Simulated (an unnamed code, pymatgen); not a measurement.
**An unknown phase: cell and symmetry from its lines**

Radiation: Ag Kα (mean) X-rays, λ = 0.560885 Å. One phase. It contains Co, S and Mg. Its calculated density is 3.28 g/cm³.

Calculated pattern (pymatgen): kinematic powder X-ray diffraction, neutral independent atoms without anomalous dispersion, Lorentz-polarisation factor of an unpolarised beam without monochromator, no thermal factor. Listed are lines of intensity 2 or more between 2° and 17°, the first 20.

```
2θ (°)   d (Å)      I
 5.665  5.6754   61.0
 6.207  5.1797   77.6
 6.255  5.1404   24.4
 9.403  3.4213   40.2
10.114  3.1815   14.0
10.202  3.1542    9.3
10.210  3.1518   20.6
11.112  2.8965   36.8
11.343  2.8377   47.9
11.709  2.7494   55.2
12.249  2.6285   84.8
12.433  2.5898   34.8
12.528  2.5702    2.5
12.927  2.4913  100.0
13.590  2.3702    4.2
14.060  2.2914    9.6
15.200  2.1204   13.2
15.298  2.1069   28.6
15.780  2.0430   30.9
15.834  2.0360   39.1
```

Q: What are the crystal system, the lattice parameters and the possible space groups?

The lines index on monoclinic axes, where 1/d² = h²a*² + k²b*² + l²c*² + 2hl a*c* cos β*. Least squares over the listed lines gives a*² = 0.009461, b*² = 0.075969, c*² = 0.031046 and 2a*c* cos β* = 0.015809 Å⁻².

| 2θ (°) | 1/d² obs | hkl | 1/d² calc |
| --- | --- | --- | --- |
| 5.665 | 0.03105 | 001 | 0.03105 |
| 6.207 | 0.03727 | 2 0 -1 | 0.03727 |
| 6.255 | 0.03785 | 200 | 0.03784 |
| 9.403 | 0.08542 | 110 | 0.08543 |
| 10.114 | 0.09879 | 2 0 -2 | 0.09879 |
| 10.202 | 0.10051 | 201 | 0.10051 |
| 10.210 | 0.10067 | 1 1 -1 | 0.10067 |
| 11.112 | 0.11919 | 4 0 -1 | 0.11919 |
| 11.343 | 0.12418 | 002 | 0.12418 |
| 11.709 | 0.13229 | 111 | 0.13228 |
| 12.249 | 0.14473 | 3 1 -1 | 0.14474 |
| 12.433 | 0.14909 | 4 0 -2 | 0.14909 |
| 12.528 | 0.15137 | 400 | 0.15138 |
| 12.927 | 0.16112 | 310 | 0.16112 |
| 13.590 | 0.17800 | 1 1 -2 | 0.17800 |
| 14.060 | 0.19046 | 3 1 -2 | 0.19045 |
| 15.200 | 0.22241 | 2 0 -3 | 0.22241 |
| 15.298 | 0.22527 | 202 | 0.22527 |
| 15.780 | 0.23959 | 311 | 0.23959 |
| 15.834 | 0.24123 | 112 | 0.24123 |

Cell: a = 11.5868 Å, b = 3.6281 Å, c = 6.3963 Å, β = 117.47°; volume 238.6 Å³. Other choices of a and c in the same plane describe the same lattice.

All indices obey h+k=2n, so the lattice is C-centred (C). The space group sets no further condition on zones or rows. Absences alone leave C2, Cm and C2/m; intensities must choose among them.

The cell's mass is ρV/1.6605 = 472 u, which 2 × Mg2CoS4 (235.80 u each) matches.

Structure used (Mg₂CoS₄, C2/m (no. 12)):

```
site  atom       x  y       z
  2a    Co       0  0       0
  4i     S  0.6302  0  0.9992
  4i     S  0.9047  0  0.6033
  4i    Mg  0.7049  0  0.6831
```

The structure is made up (other elements in a known structure type) and was relaxed with DFT (PBE) in that symmetry; it need not be stable.

Wall times of the underlying runs (Mg2CoS4), all on 4 threads of Arm Neoverse V2, shared host:

| program | run | level | atoms | k-mesh | cutoff | wall time |
| --- | --- | --- | --- | --- | --- | --- |
| pymatgen | X-ray powder pattern | – | – | – | – | 1.3 s |
| unnamed code | cell relaxation | PBE, spin-polarised | 7 | 8×8×5 | 420 eV | 2.5 min |

[Logs are printed without paths, hosts, clocks, repeated set-up lines and the standing remarks that a program may print on its own settings, such as how far it seeks lower states.]

[A formula made up here can match a known compound.]
